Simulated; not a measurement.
**Polarity and tunnelling in Ir/BeO/Ru**

Both polarities of the barrier in Ir/BeO/Ru, relaxed and compared. The lower electrode is Ir fcc(111), the upper one Ru hcp(0001); the barrier is BeO wurtzite(0001) (whole bilayers). In the first transport cell, after relaxation, the nearest pair of electrode and barrier is Ir–O at 2.18 Å, along the normal, at the lower face and Ru–Be at 2.65 Å, along the normal, at the upper one. All share a net of side 2.737 Å, which strains the lower electrode by +0.0 %, the upper one by +0.6 % and the barrier by +1.0 %, against typed lattice constants near PBE's. The first steps treat the bulk electrodes alone.

Method: PBE DFT, plane waves, PAW files, in the first sound run; inputs show where later runs differ.

Most raw output is cut from this account.

## (1) Set-up

It takes space group Fm-3m (No. 225, cubic). The conventional cell has a = 3.870 Å, b = 3.870 Å, c = 3.870 Å, α = 90.00°, β = 90.00°, γ = 90.00°. Nearest to Ir lie 12 Ir at 2.74 Å.

As a file:

```cif
data_structure
_symmetry_space_group_name_H-M 'P 1'
_symmetry_Int_Tables_number 1
_cell_length_a 2.7370
_cell_length_b 2.7370
_cell_length_c 6.7022
_cell_angle_alpha 90.000
_cell_angle_beta 90.000
_cell_angle_gamma 120.000
_cell_volume 43.48
loop_
_atom_site_label
_atom_site_type_symbol
_atom_site_fract_x
_atom_site_fract_y
_atom_site_fract_z
_atom_site_occupancy
Ir1 Ir 0.00000 0.00000 0.00000 1
Ir2 Ir 0.33333 0.66667 0.33333 1
Ir3 Ir 0.66667 0.33333 0.66667 1
```

## (2) The strained electrode, 3 atoms, electrode Ir fcc(111)

The electrode is held to the junction's net and relaxed along the normal; its spacing is used for the ideal lead layers.

input.yaml

```yaml
crystal:
  lattice:
    - [2.737, 0.0, 0.0]
    - [-1.3685, 2.3703115302, 0.0]
    - [0.0, 0.0, 6.7021848648]
  atoms:
    - { symbol: Ir, position: [0.0, 0.0, 0.0] }
    - { symbol: Ir, position: [0.3333333333, 0.6666666667, 0.3333333333] }
    - { symbol: Ir, position: [0.6666666667, 0.3333333333, 0.6666666667] }
kpoints:
  mp_grid: { grid: [18, 18, 5] }
scf:
  occupations: { method: fermi_dirac, width: 0.1 }
  max_iter: 150
hamiltonian:
  xc: pbe
relax:
  f_tol: 0.01
  max_steps: 40
  cell: { fix: [a, b, angles] }
```

Launch:

```console
$ dft run input.yaml --threads 4 --pin off --max-ram 10240MiB --backend cpu --events-out ev --progress --plain --runs-dir out
```

Elapsed: 8.6 s, on 4 threads of Arm Neoverse V1, shared host; peak memory 0.45 GiB; 33 s of CPU time.

Little changed from the start: no atom moved by 0.005 Å and no cell edge by 0.1 %.

Numbers from this step:

- free energy: -35805.9766 eV
- Fermi energy: 25.01 eV
- pressure: 0.01481 GPa

## (3) The strained electrode, 2 atoms, electrode Ru hcp(0001)

System of this step: Ru. It takes space group P6_3/mmc (No. 194, hexagonal). The conventional cell has a = 2.737 Å, b = 2.737 Å, c = 4.271 Å, α = 90.00°, β = 90.00°, γ = 120.00°. Nearest to Ru lie 12 Ru at 2.66 to 2.74 Å.

input.yaml, the sections that differ from step 2:

```yaml
crystal:
  lattice:
    - [2.737, 0.0, 0.0]
    - [-1.3685, 2.3703115302, 0.0]
    - [0.0, 0.0, 4.27123125]
  atoms:
    - { symbol: Ru, position: [0.0, 0.0, 0.0] }
    - { symbol: Ru, position: [0.3333333333, 0.6666666667, 0.5] }
kpoints:
  mp_grid: { grid: [18, 18, 7] }
# scf, hamiltonian, relax: as in step 2
```

Run time: 4.1 s. Hardware: 4 threads; peak memory 0.37 GiB; 15 s of CPU time.

Relaxation path:

| step | energy less that of the first step (eV) | largest force component (eV/Å) | pressure (GPa) | volume (Å³) |
| --- | --- | --- | --- | --- |
| 1 | 0.0000 | 0.0000 | -1.55 | 27.71 |
| 2 | -0.0001 | 0.0000 | -3.11 | 27.85 |
| 3 | -0.0004 | 0.0000 | -2.44 | 27.79 |
| 4* | -0.0004 | 0.0000 | -2.44 | 27.79 |

Relaxation steps marked * repeat the geometry before them on a plane-wave basis chosen anew for their cell, so energy and pressure can jump there.

Forces are held to the 24 operations that the run works with; a distortion that breaks them can't arise in this run.

| conventional cell, symmetrised | before | after | change |
| --- | --- | --- | --- |
| a (Å) | 2.737 | 2.737 | +0.0 % |
| b (Å) | 2.737 | 2.737 | +0.0 % |
| c (Å) | 4.271 | 4.283 | +0.3 % |
| volume (Å³/atom) | 13.85 | 13.89 | +0.3 % |

The relaxed structure:

```xyz
2
Lattice="2.7370 0.0000 0.0000 -1.3685 2.3703 0.0000 0.0000 0.0000 4.2831" Properties=species:S:1:pos:R:3 pbc="T T T"
Ru    0.0000    0.0000    0.0000
Ru    0.0000    1.5802    2.1416
```

This step gave:

```yaml
free_energy: -11757.3996 eV
fermi_energy: 22.88 eV
pressure: -2.442 GPa
```

## (4) Relaxation, polarity O face on the lower electrode

System of this step: Ir/BeO/Ru. The cell holds 16 atoms: 4 Ir, 4 O, 4 Be and 4 Ru. Cell: a = 2.737 Å, b = 2.737 Å, c = 40.790 Å, α = 90.0°, β = 90.0°, γ = 120.0°. Vacuum lies along c.

Tunnelling depends exponentially on distance, so the interfaces are relaxed first. A short slab in vacuum serves: only the barrier and the layers next to it are taken over, and later cells can add or drop layers in the barrier's middle. The dipole correction removes the field that unlike faces would set up across the vacuum.

input.yaml

```yaml
crystal:
  lattice:
    - [2.737, 0.0, 0.0]
    - [-1.3685, 2.3703115302, 0.0]
    - [0.0, 0.0, 40.7904277988]
  atoms:
    - { symbol: Ir, position: [0.0, 0.0, 0.1961244447] }
    - { symbol: Ir, position: [0.33333333, 0.66666667, 0.2508937065] }
    - { symbol: Ir, position: [0.66666667, 0.33333333, 0.3056629684] }
    - { symbol: Ir, position: [0.0, 0.0, 0.3604322303] }
    - { symbol: O, position: [0.0, 0.0, 0.4124052081] }
    - { symbol: Be, position: [0.33333333, 0.66666667, 0.4255804948] }
    - { symbol: O, position: [0.33333333, 0.66666667, 0.465963284] }
    - { symbol: Be, position: [0.0, 0.0, 0.4791385706] }
    - { symbol: O, position: [0.0, 0.0, 0.5195213598] }
    - { symbol: Be, position: [0.33333333, 0.66666667, 0.5326966465] }
    - { symbol: O, position: [0.33333333, 0.66666667, 0.5730794357] }
    - { symbol: Be, position: [0.0, 0.0, 0.5862547224] }
    - { symbol: Ru, position: [0.0, 0.0, 0.6468081446] }
    - { symbol: Ru, position: [0.66666667, 0.33333333, 0.6991639482] }
    - { symbol: Ru, position: [0.0, 0.0, 0.7515197518] }
    - { symbol: Ru, position: [0.66666667, 0.33333333, 0.8038755553] }
kpoints:
  mp_grid: { grid: [12, 12, 1] }
scf:
  occupations: { method: fermi_dirac, width: 0.1 }
  max_iter: 150
hamiltonian:
  xc: pbe
efield:
  axis: 3
  dipole_correction: true
relax:
  f_tol: 0.04
  max_steps: 90
output:
  forces: true
```

Run time: 68 s. Hardware: 4 threads; peak memory 1.1 GiB; 4.5 min of CPU time.

This run has no spin polarisation, although Ir and Ru can carry a moment.

The steps of the relaxation:

| step | energy less that of the first step (eV) | largest force component (eV/Å) |
| --- | --- | --- |
| 1 | 0.0000 | 0.8514 |
| 2 | -0.0153 | 0.9791 |
| 3 | -0.0964 | 0.3359 |
| 4 | -0.1126 | 0.1489 |
| 5 | -0.1133 | 0.1506 |
| 6 | -0.1151 | 0.0232 |
| 7 | -0.1151 | 0.0232 |

Forces are held to the 6 operations that the run works with; a distortion that breaks them can't arise in this run.

The atoms that moved most (Å):

| atom | dx | dy | dz | length |
| --- | --- | --- | --- | --- |
| Ru13 | 0.000 | 0.000 | 0.135 | 0.135 |
| Ru14 | 0.000 | 0.000 | 0.097 | 0.097 |
| Ru15 | 0.000 | 0.000 | 0.096 | 0.096 |
| Be6 | 0.000 | 0.000 | -0.086 | 0.086 |
| Be8 | 0.000 | 0.000 | -0.067 | 0.067 |
| Ir4 | 0.000 | 0.000 | -0.064 | 0.064 |
| Be10 | 0.000 | 0.000 | -0.058 | 0.058 |
| Be12 | 0.000 | 0.000 | -0.044 | 0.044 |

Final coordinates:

```cif
data_structure
_symmetry_space_group_name_H-M 'P 1'
_symmetry_Int_Tables_number 1
_cell_length_a 2.7370
_cell_length_b 2.7370
_cell_length_c 40.7904
_cell_angle_alpha 90.000
_cell_angle_beta 90.000
_cell_angle_gamma 120.000
_cell_volume 264.63
loop_
_atom_site_label
_atom_site_type_symbol
_atom_site_fract_x
_atom_site_fract_y
_atom_site_fract_z
_atom_site_occupancy
Ir1 Ir 0.00000 0.00000 0.19709 1
Ir2 Ir 0.33333 0.66667 0.25083 1
Ir3 Ir 0.66667 0.33333 0.30551 1
Ir4 Ir 0.00000 0.00000 0.35886 1
O5 O 0.00000 0.00000 0.41221 1
Be6 Be 0.33333 0.66667 0.42347 1
O7 O 0.33333 0.66667 0.46515 1
Be8 Be 0.00000 0.00000 0.47751 1
O9 O 0.00000 0.00000 0.51895 1
Be10 Be 0.33333 0.66667 0.53128 1
O11 O 0.33333 0.66667 0.57285 1
Be12 Be 0.00000 0.00000 0.58517 1
Ru13 Ru 0.00000 0.00000 0.65011 1
Ru14 Ru 0.66667 0.33333 0.70154 1
Ru15 Ru 0.00000 0.00000 0.75386 1
Ru16 Ru 0.66667 0.33333 0.80473 1
```

Numbers from this step:

- free energy: -73904.3447 eV
- Fermi energy: 10.32 eV
- work function, upper face: 5.041 eV
- work function, lower face: 5.533 eV
- dipole along the normal: 0.01765 e·Å
- dipole field: 0.01207 V/Å

The largest force component on a free atom ends at 0.023 eV/Å. The work functions of the outer faces are 5.53 and 5.04 eV.

## (5) T(E) of the junction, polarity O face on the lower electrode, gap between the electrodes 11.88 Å

This step: PBE DFT, plane waves, PAW files; ballistic transmission by layer matching between semi-infinite leads.

System of this step: Ir/BeO/Ru. The cell holds 27 atoms: 8 Ir, 4 O, 4 Be and 11 Ru. Its edges and angles: a = 2.737 Å, b = 2.737 Å, c = 62.845 Å, α = 90.0°, β = 90.0°, γ = 120.0°. Regions: left electrode, 8 atoms (8 Ir); barrier, 8 atoms (4 O and 4 Be); right electrode, 11 atoms (11 Ru). Vacuum lies along c.

The relaxed core is set between ideal electrode layers (this cell holds 8 atomic planes between the electrodes; where that differs from the relaxed slab, whole periods were copied in or cut out without a new relaxation), which the solver continues as semi-infinite leads. A wide energy window on a coarse mesh (18×18) shows where the Fermi level lies against the barrier's bands; the projected density of states shows how far the metals' states reach in.

input.yaml

```yaml
crystal:
  lattice:
    - [2.737, 0.0, 0.0]
    - [-1.3685, 2.3703115302, 0.0]
    - [0.0, 0.0, 62.8451666147]
  atoms:
    - { symbol: Ir, position: [0.66666667, 0.33333333, 0.1113848586] }
    - { symbol: Ir, position: [0.0, 0.0, 0.1469666809] }
    - { symbol: Ir, position: [0.33333333, 0.66666667, 0.1825485031] }
    - { symbol: Ir, position: [0.66666667, 0.33333333, 0.2181303254] }
    - { symbol: Ir, position: [0.0, 0.0, 0.2537121476] }
    - { symbol: Ir, position: [0.33333333, 0.66666667, 0.2892939698] }
    - { symbol: Ir, position: [0.66666667, 0.33333333, 0.3248757921] }
    - { symbol: Ir, position: [0.0, 0.0, 0.3595018735] }
[... 15 atom lines left out ...]
    - { symbol: Ru, position: [0.66666667, 0.33333333, 0.7863849167] }
    - { symbol: Ru, position: [0.0, 0.0, 0.8204616583] }
    - { symbol: Ru, position: [0.66666667, 0.33333333, 0.8545383998] }
    - { symbol: Ru, position: [0.0, 0.0, 0.8886151414] }
kpoints:
  mp_grid: { grid: [12, 12, 1] }
scf:
  occupations: { method: fermi_dirac, width: 0.1 }
  max_iter: 150
hamiltonian:
  xc: pbe
output:
  transmission:
    kmesh: [18, 18]
    e_range: [-2, 3]
    de: 0.1
    leads: [[3, 4], [21, 23]]
  dos: { projected: true, e_range: [-6, 5], de: 0.05 }
  write_potential: true
  write_density: true
  volumetric_format: npy
  elf: true
```

Wall time 2.9 min (4 threads); peak memory 2.9 GiB.

Numbers from this step:

| Item | Value |
| --- | --- |
| free energy | -162796.5661 eV |
| Fermi energy | 15.87 eV |
| level to which the leads are filled | 0 eV from the Fermi level |
| transmission at the Fermi level (a spin, zone mean) | 9.30e-5 |
| channels of the lower lead | 1.525 |
| channels of the upper lead | 1.451 |
| potential step in the lower lead | 10 meV |
| potential step in the upper lead | 10.7 meV |

One spin. Table of transmission, zone mean by energy, zero at the Fermi level:

energy (eV), transmission, zone mean and a bar:
```
    -2.00    0.00078 ##############################
    -1.80    0.00040 ##############
    -1.70    0.00034 ############
    -1.50    0.00020 ######
    -1.30    0.00014 ####
    -1.10    0.00007 #
    -1.00    0.00008 ##
    -0.80    0.00011 ###
    -0.60    0.00009 ##
    -0.40    0.00017 #####
    -0.30    0.00008 ##
    -0.10    0.00007 #
     0.00    0.00009 ##
     0.10    0.00011 ###
     0.20    0.00005 #
     0.40    0.00005 
     0.60    0.00004 
     0.80    0.00005 #
     0.90    0.00005 
     1.10    0.00006 #
     1.30    0.00008 ##
     1.40    0.00007 #
     1.60    0.00005 
     1.80    0.00005 
     2.00    0.00007 #
     2.10    0.00008 ##
     2.30    0.00006 #
     2.50    0.00006 #
     2.70    0.00008 ##
     2.80    0.00010 ##
     3.00    0.00010 ##
```

One spin. Open channels, zone mean against energy, zero at the Fermi level:

| energy (eV) | lower lead | upper lead |
| --- | --- | --- |
| -2.00 | 1.62 | 1.66 |
| -1.80 | 1.75 | 1.56 |
| -1.50 | 1.64 | 1.85 |
| -1.30 | 1.73 | 1.72 |
| -1.00 | 1.5 | 1.47 |
| -0.80 | 1.5 | 1.58 |
| -0.60 | 1.64 | 1.60 |
| -0.30 | 1.47 | 1.34 |
| -0.10 | 1.41 | 1.47 |
| 0.00 | 1.52 | 1.45 |
| 0.10 | 1.69 | 1.41 |
| 0.40 | 1.84 | 1.41 |
| 0.60 | 2.01 | 1.56 |
| 0.90 | 1.71 | 1.73 |
| 1.10 | 1.12 | 1.93 |
| 1.30 | 1.03 | 1.95 |
| 1.60 | 0.731 | 1.78 |
| 1.80 | 0.815 | 0.898 |
| 2.00 | 0.759 | 0.574 |
| 2.30 | 0.741 | 0.648 |
| 2.50 | 0.778 | 0.630 |
| 2.80 | 0.833 | 0.759 |
| 3.00 | 0.833 | 0.759 |

Transmission over k1 and k2. At 0.0000 eV from the Fermi level.

Ten even steps from '_' (0.00 × 1e-3) to '@' (1.29 × 1e-3):
```
..::____..__..____::..______@@______
____________________________________
____________________________________
__..____________________..__@@____@@
____________________________________
__..________________________..______
______________......________________
..____________..@@@@..____________..
::::__________..@@__@@..__________::
....____________..@@@@..____________
__________________......____________
________..________________________..
____________________________________
__@@____@@__..____________________..
____________________________________
____________________________________
..______@@______..::____..__..____::
::..____________..::..____________..
```
Columns: k1 (b1) from -0.5 to 0.444; rows upwards: k2 (b2) from -0.5 to 0.444.

Open channels of the lower lead over k1 and k2. At 0.0000 eV from the Fermi level.

Ten even steps from '0' (0.00) to '9' (3.00):
```
663633363663333333
333963369333303303
369663336696333033
336666666666333333
333366666663333303
333366666666333333
366366666666636633
639666666666666936
663666666666666636
663966666666666693
333663666666666366
333333366666666333
330333336666666333
333333366666666663
333033369663336696
330330333396336933
633333336636333636
663333336663333336
```
Columns: k1 (b1) from -0.5 to 0.444; rows upwards: k2 (b2) from -0.5 to 0.444.

Open channels of the upper lead over k1 and k2. At 0.0000 eV from the Fermi level.

Values, 12 rows by 16 columns, each cell a mean:
```
2.41 3.00 2.33 0.85 0.30 0.44 0.67 2.15 3.00 2.56 1.00 1.00 1.00 1.00 1.00 1.00
1.07 1.67 1.44 0.85 0.67 0.67 0.67 0.96 1.67 1.52 1.00 1.00 1.00 1.00 1.00 1.00
0.96 0.52 0.33 1.44 2.00 2.00 2.00 2.00 1.93 1.11 0.44 0.67 0.85 1.00 1.00 1.00
0.96 0.52 0.33 1.44 2.00 2.00 2.00 2.00 2.00 1.93 1.33 0.37 0.56 1.00 1.00 1.00
1.67 1.37 0.56 1.44 2.00 2.00 2.00 2.30 2.30 2.00 2.00 1.70 0.78 0.78 1.52 1.67
3.00 2.85 1.89 1.44 2.00 2.00 2.00 2.89 2.96 2.52 2.00 2.00 1.81 1.22 2.56 3.00
2.33 2.33 1.89 0.85 1.22 1.89 2.00 2.00 2.67 2.52 2.00 2.00 2.00 1.33 0.74 2.15
1.00 1.00 1.00 0.85 0.48 1.00 1.85 2.00 2.00 2.00 2.00 2.00 2.00 1.33 0.22 0.89
1.00 1.00 1.00 1.00 0.63 0.33 0.59 1.56 2.00 2.00 2.00 2.00 2.00 1.33 0.22 0.30
1.00 1.00 1.00 1.00 1.00 1.00 0.74 0.96 1.33 1.33 1.33 1.33 1.33 1.11 0.74 0.96
1.59 1.00 1.00 1.00 1.00 1.00 1.00 2.78 2.85 1.37 0.33 0.19 0.19 0.78 2.56 3.00
2.93 2.04 1.00 1.00 1.00 1.00 1.00 2.78 3.00 2.56 1.00 0.85 0.85 1.00 1.52 2.85
```
Columns: k1 (b1) from -0.5 to 0.444; rows upwards: k2 (b2) from -0.5 to 0.444.

Projected DOS an atom over height of the atomic layer and energy from the Fermi level. Layers: Ir Ir Ir Ir Ir Ir Ir Ir O Be O Be O Be O Be Ru Ru Ru Ru Ru Ru Ru Ru Ru Ru Ru; projections on atoms miss part of the total, and the computed bands can run out at the top of the range; a column is the mean of 2 neighbouring layers, the last of those left over.

Ten even steps from '_' (0.00 states/eV) to '@' (2.62 states/eV), each cell a mean:
```
____________________________
____________________________
____________________________
____________________________
________________..__________
________________............
..______________----------::
::------________++########++
++++++++________==========**
++----==________==--------++
==------________==--------++
==------________==--------++
==----==________++++++++==++
======--________##**++++++@@
==------________**++****++**
**----++________++********++
********________--------====
++++**++......__==++++++++==
--======::==::..============
--====--::::--::==========--
--------::::::--==********::
==----==::::::--::==--==--__
```
Columns: height of the atomic layer (Å) from 8.12 to 55.9 (not evenly spaced); rows upwards: energy from the Fermi level (eV) from -6 to 5.

Valence density in the ca plane at fractional y = 0.000, with atoms of Ir and O and Be and Ru within 0.2 Å of it. It is the smooth field of the valence electrons, not physical close to the nuclei.

Ten even steps from '0' (0.08 × 1e0 e/Å³) to '9' (9.81 × 1e0 e/Å³), each cell a mean:
```
20000000014520000000000048841000000159720000
10000000001210000000000013410000000024310000
00000000000000000000000000000001000000000001
00000000000000000000000000000001100000000011
00000000000000000000000000000001100000000001
00000000000100000000000012210000000012200000
10000000013410000000000036630000000147620000
30000000015730000000000159951000000279830000
```
Columns run along c (16.0 Å, from fractional 0.40 to 0.65 of the cell), rows up along a (2.7 Å). Atoms in or near the plane, at fractional coordinates: Be at (0.44, 0.00), O at (0.46, 0.00), Be at (0.51, 0.00), Ru at (0.55, 0.00), Ru at (0.62, 0.00).

Electrostatic potential energy in the ca plane at fractional y = 0.000, with atoms of Ir and O and Be and Ru within 0.2 Å of it. With pseudopotentials it is smooth inside the atoms' cores, unlike the true potential.

Ten even steps from '0' (-52 eV) to '9' (17 eV), each cell a mean:
```
00158999999999998510038853489997337853489997
32479988899998899742369986799998778986799998
77899976789976789987789999999999999999999999
99999865689865589999999999889999999999889999
88899865689875689998899999999999999999999999
54589987899987899854579998899999889998899999
10269999999999999620148964589997557964589998
00048999999999998400027841379996226841379996
```
Columns run along c (16.0 Å, from fractional 0.25 to 0.50 of the cell; values clipped at the 3rd and 97th percentile), rows up along a (2.7 Å). Atoms in or near the plane, at fractional coordinates: Ir at (0.25, 0.00), Ir at (0.36, 0.00), O at (0.39, 0.00), Be at (0.44, 0.00), O at (0.46, 0.00).

ELF in the ca plane at fractional y = 0.000, with atoms of Ir and O and Be and Ru within 0.2 Å of it. It is the smooth field of the valence electrons, not physical close to the nuclei.

Values, 5 rows by 16 columns, each cell a mean:
```
0.53 0.14 0.12 0.72 0.71 0.14 0.16 0.28 0.41 0.60 0.34 0.26 0.29 0.58 0.42 0.28
0.32 0.46 0.43 0.35 0.51 0.25 0.62 0.21 0.26 0.35 0.26 0.31 0.26 0.34 0.28 0.29
0.15 0.57 0.50 0.12 0.20 0.34 0.68 0.19 0.27 0.27 0.25 0.40 0.25 0.28 0.27 0.35
0.43 0.35 0.33 0.52 0.67 0.20 0.49 0.23 0.29 0.48 0.28 0.26 0.27 0.46 0.32 0.26
0.54 0.07 0.07 0.74 0.64 0.14 0.05 0.31 0.46 0.52 0.36 0.28 0.30 0.52 0.44 0.30
```
Columns run along c (16.0 Å, from fractional 0.40 to 0.65 of the cell), rows up along a (2.7 Å). Atoms in or near the plane, at fractional coordinates: Be at (0.44, 0.00), O at (0.46, 0.00), Be at (0.51, 0.00), Ru at (0.55, 0.00), Ru at (0.62, 0.00).

At the Fermi level the transmission is 9.3e-5, as a zone mean for one spin on this coarse mesh. At the Fermi level the layers of this cell's barrier hold from 1.6e-4 to 0.071 states an eV and atom. In the worse lead the potential repeats within 11 meV, which the program lets pass.

[end of part 1 of 3]

[Logs are printed without paths, hosts, clocks, repeated set-up lines and the standing remarks that a program may print on its own settings, such as how far it seeks lower states.]

[Hosts, paths, dates, database ids (printed as entryN), source tags and the programs' standing remarks are cut or masked in the printed files.]
